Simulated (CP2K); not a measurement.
# NEXAFS of formic acid dimer from linear-response TDDFT, part 3 of 3

Where do the core excitations of formic acid dimer lie (O K and C K edges), and which settings decide that?

CP2K 2026.2; core excitations of formic acid dimer by linear-response TDDFT with core-valence separation.

So far. Step 7 (Another functional, O K edge): Against PBEh(45%) in aug-cc-pVDZ, the leading lines move by +6.31 eV (O1, to 536.16), +5.82 eV (O3, to 533.63), +6.31 eV (O4, to 536.16) and +5.82 eV (O6, to 533.63); the strength of O1's goes from 0.0217 to 0.0253. The next line of O1 over the strength cut lies 3.33 eV higher, against 3.04.

## Step 9: Another functional, C K edge

Level of this step: core excitations by linear-response TDDFT with core-valence separation, all-electron GAPW, PBE (CP2K).

Changed: functional from PBEh(45%) to PBE.

run.inp reads:

```
&GLOBAL
  PROJECT mol
  RUN_TYPE ENERGY
  PRINT_LEVEL LOW
  PREFERRED_DIAG_LIBRARY SCALAPACK
&END GLOBAL
&FORCE_EVAL
  &DFT
    BASIS_SET_FILE_NAME EMSL_BASIS_SETS
    POTENTIAL_FILE_NAME POTENTIAL
    AUTO_BASIS RI_XAS MEDIUM
    CHARGE 0
    &MGRID
      CUTOFF 300
      REL_CUTOFF 50
      NGRIDS 5
    &END MGRID
    &QS
      METHOD GAPW
    &END QS
    &POISSON
      PERIODIC NONE
      PSOLVER WAVELET
    &END POISSON
    &SCF
      SCF_GUESS ATOMIC
      EPS_SCF 1.0E-07
      MAX_SCF 60
    &END SCF
    &XC
      &XC_FUNCTIONAL
        &PBE
        &END PBE
      &END XC_FUNCTIONAL
    &END XC
    &XAS_TDP
      &DONOR_STATES
        DEFINE_EXCITED BY_INDEX
        ATOM_LIST 2 5
        STATE_TYPES 1s 1s
        N_SEARCH 6
        LOCALIZE
      &END DONOR_STATES
      TAMM_DANCOFF T
      N_EXCITED 24
      GRID C 150 200
      &KERNEL
        RI_REGION 3
        &XC_FUNCTIONAL
          &PBE
          &END PBE
        &END XC_FUNCTIONAL
      &END KERNEL
    &END XAS_TDP
    &LOCALIZE
    &END LOCALIZE
  &END DFT
  &SUBSYS
    &CELL
      ABC 13 13 13
      PERIODIC NONE
    &END CELL
    &TOPOLOGY
      &CENTER_COORDINATES
      &END CENTER_COORDINATES
    &END TOPOLOGY
    &COORD
      O     1.738131    0.276981   -0.639141
      C     1.365440   -0.964144   -0.907550
      O     0.271775   -1.471355   -0.640973
      O    -1.738131   -0.276981    0.639141
      C    -1.365440    0.964144    0.907550
      O    -0.271775    1.471355    0.640973
      H     0.974084    0.746046   -0.149221
      H     2.160163   -1.533895   -1.419628
      H    -0.974084   -0.746046    0.149221
      H    -2.160163    1.533895    1.419628
    &END COORD
    &KIND O
      BASIS_SET aug-cc-pVDZ
      POTENTIAL ALL
    &END KIND
    &KIND C
      BASIS_SET aug-cc-pVDZ
      POTENTIAL ALL
    &END KIND
    &KIND H
      BASIS_SET aug-cc-pVDZ
      POTENTIAL ALL
    &END KIND
  &END SUBSYS
&END FORCE_EVAL
```

Command:

```bash
OMP_NUM_THREADS=2 cp2k.psmp -i run.inp -o run.out
```

Numbers of over 12 decimals in the logs are rounded to 6 here.

The program printed:

```text
 [... SCF ...]
 Total energy:                                              -379.217608
 [...]
  # Start of calculations for donor state of type 1s for atom   2 of kind C
    The following localized MO(s) have been associated with the donor state(s)
    based on the overlap with the components of a minimal STO basis:
                                             Spin   MO index     overlap(sum)
                                                1          5          1.00121
[...]
Mulliken population analysis retricted to the associated MO(s) yields:
                                                  Spin  MO index     charge
                                                     1         6      1.002
    Calculations done:
    First singlet XAS excitation energy (eV):                271.451725
  !===========================================================================!
  !     End of TDDFPT driven X-rays absorption spectroscopy calculations      !
  !===========================================================================!
 ENERGY| Total FORCE_EVAL ( QS ) energy [hartree]           -379.217608
```

The job ended after 39 s (2 threads of Arm Neoverse V2, shared host; peak memory 1.1 GiB).

For C2 and C5 the rule picks another line of the list in the two runs, so no shift is given.

## Step 10: Another basis, C K edge

Changed: basis from aug-cc-pVDZ to pc-1. The orbitals of the earlier run with this functional and basis are copied in, so most of the SCF is skipped.

run.inp reads:

```
&GLOBAL
  PROJECT mol
  RUN_TYPE ENERGY
  PRINT_LEVEL LOW
  PREFERRED_DIAG_LIBRARY SCALAPACK
&END GLOBAL
&FORCE_EVAL
  &DFT
    BASIS_SET_FILE_NAME EMSL_BASIS_SETS
    POTENTIAL_FILE_NAME POTENTIAL
    AUTO_BASIS RI_XAS MEDIUM
    CHARGE 0
    &MGRID
      CUTOFF 300
      REL_CUTOFF 50
      NGRIDS 5
    &END MGRID
    &QS
      METHOD GAPW
    &END QS
    &POISSON
      PERIODIC NONE
      PSOLVER WAVELET
    &END POISSON
    &SCF
      SCF_GUESS RESTART
      EPS_SCF 1.0E-07
      MAX_SCF 60
    &END SCF
    &XC
      &XC_FUNCTIONAL
        &HYB_GGA_XC_PBEH
          _BETA 0.45
        &END HYB_GGA_XC_PBEH
      &END XC_FUNCTIONAL
      &HF
        FRACTION 0.45
        &MEMORY
          MAX_MEMORY 4800
        &END MEMORY
      &END HF
    &END XC
    &XAS_TDP
      &DONOR_STATES
        DEFINE_EXCITED BY_INDEX
        ATOM_LIST 2 5
        STATE_TYPES 1s 1s
        N_SEARCH 6
        LOCALIZE
      &END DONOR_STATES
      TAMM_DANCOFF T
      N_EXCITED 24
      GRID C 150 200
      &KERNEL
        RI_REGION 3
        &XC_FUNCTIONAL
          &HYB_GGA_XC_PBEH
            _BETA 0.45
          &END HYB_GGA_XC_PBEH
        &END XC_FUNCTIONAL
        &EXACT_EXCHANGE
          FRACTION 0.45
        &END EXACT_EXCHANGE
      &END KERNEL
    &END XAS_TDP
    &LOCALIZE
    &END LOCALIZE
  &END DFT
  &SUBSYS
    &CELL
      ABC 13 13 13
      PERIODIC NONE
    &END CELL
    &TOPOLOGY
      &CENTER_COORDINATES
      &END CENTER_COORDINATES
    &END TOPOLOGY
    &COORD
      O     1.738131    0.276981   -0.639141
      C     1.365440   -0.964144   -0.907550
      O     0.271775   -1.471355   -0.640973
      O    -1.738131   -0.276981    0.639141
      C    -1.365440    0.964144    0.907550
      O    -0.271775    1.471355    0.640973
      H     0.974084    0.746046   -0.149221
      H     2.160163   -1.533895   -1.419628
      H    -0.974084   -0.746046    0.149221
      H    -2.160163    1.533895    1.419628
    &END COORD
    &KIND O
      BASIS_SET pc-1
      POTENTIAL ALL
    &END KIND
    &KIND C
      BASIS_SET pc-1
      POTENTIAL ALL
    &END KIND
    &KIND H
      BASIS_SET pc-1
      POTENTIAL ALL
    &END KIND
  &END SUBSYS
&END FORCE_EVAL
```

The program printed:

```text
 [... SCF ...]
 Total energy:                                              -379.068509
 [...]
  # Start of calculations for donor state of type 1s for atom   2 of kind C
    The following localized MO(s) have been associated with the donor state(s)
    based on the overlap with the components of a minimal STO basis:
                                             Spin   MO index     overlap(sum)
                                                1          5          1.00004
[...]
Mulliken population analysis retricted to the associated MO(s) yields:
                                                  Spin  MO index     charge
                                                     1         6      1.001
    Calculations done:
    First singlet XAS excitation energy (eV):                283.065480
  !===========================================================================!
  !     End of TDDFPT driven X-rays absorption spectroscopy calculations      !
  !===========================================================================!
 ENERGY| Total FORCE_EVAL ( QS ) energy [hartree]           -379.068509
```

Elapsed: 8.8 s, on 2 threads; peak memory 1.2 GiB.

Against PBEh(45%) in aug-cc-pVDZ, the leading lines move by -0.17 eV (C2, to 283.06) and -0.17 eV (C5, to 283.06); the strength of C2's goes from 0.0782 to 0.0850. The next line of C2 over the strength cut lies 5.59 eV higher, against 5.01.

```csv
atom,energy (eV),states,"strength, one atom"
C2 (bonded to 2 O and H),283.06,1,0.0850
,288.65,1,0.0300
,290.77,1,0.0165
,291.45,1,0.0182
C5 (bonded to 2 O and H),283.06,1,0.0850
,288.65,1,0.0300
,290.77,1,0.0165
,291.45,1,0.0182
```

## Step 11: The O K edge level by level

```csv
level,exact exchange (%),O1 (eV),O3 (eV),O4 (eV),O6 (eV)
PBEh(45%),45,529.85,527.81,529.85,527.81
PBEh(60%),60,536.16,533.63,536.16,533.63
PBEh(45%) + GW2X,45,535.04,532.61,535.04,532.61
```

Leading lines.

## Step 12: The C K edge level by level

```csv
level,exact exchange (%),C2 (eV),C5 (eV)
PBE,0,271.94*,271.94*
PBEh(45%),45,283.23,283.23
PBEh(45%) + GW2X,45,290.46,290.46
```

Leading lines; a star marks one with a weaker line over the strength cut below it.

## Step 13: Summary of results

```json
{
  "O 1s ionisation energy, PBEh(45%) + GW2X": "O1 539.84, O3 538.52, O4 539.84 and O6 538.52 eV",
  "C 1s ionisation energy, PBEh(45%) + GW2X": "C2 297.68 and C5 297.68 eV",
  "O K edge, leading lines, PBEh(45%) + GW2X": "O1 535.04 eV, O3 532.61 eV, O4 535.04 eV and O6 532.61 eV",
  "C K edge, leading lines, PBEh(45%) + GW2X": "C2 290.46 eV and C5 290.46 eV"
}
```

**Reading.** At the O K edge the leading line of O1 moves from 529.9 eV (PBEh(45%)) to 536.2 eV (PBEh(60%)); with GW2X it lies at 535.0 eV (PBEh(45%)). At PBEh(45%) + GW2X the leading lines run from O3 (bonded to C, takes 1 H bond) to O4 (bonded to C and H, gives 1 H bond) over 2.43 eV. At PBEh(45%) + GW2X the leading lines run from C2 (bonded to 2 O and H) to C5 (bonded to 2 O and H) over 0.00 eV. Lines are vertical, at one geometry, with no vibrational structure. GW2X ionisation energies and lines can be off by 1 to 2 eV either way, and a good line position may hide errors that cancel. These values hold no scalar relativity, about 0.4 eV for O 1s. Rydberg lines, and the discretised continuum above threshold, depend on the basis and the box. This is one low-energy arrangement of the cluster, relaxed without a dispersion correction; others exist.

[Banner, clock and machine lines of the logs are left out without a mark of their own.]

[Logs are printed without paths, hosts, clocks, repeated set-up lines and the standing remarks that a program may print on its own settings, such as how far it seeks lower states.]

[Hosts, paths, dates, database ids (printed as entryN), source tags and the programs' standing remarks are cut or masked in the printed files.]
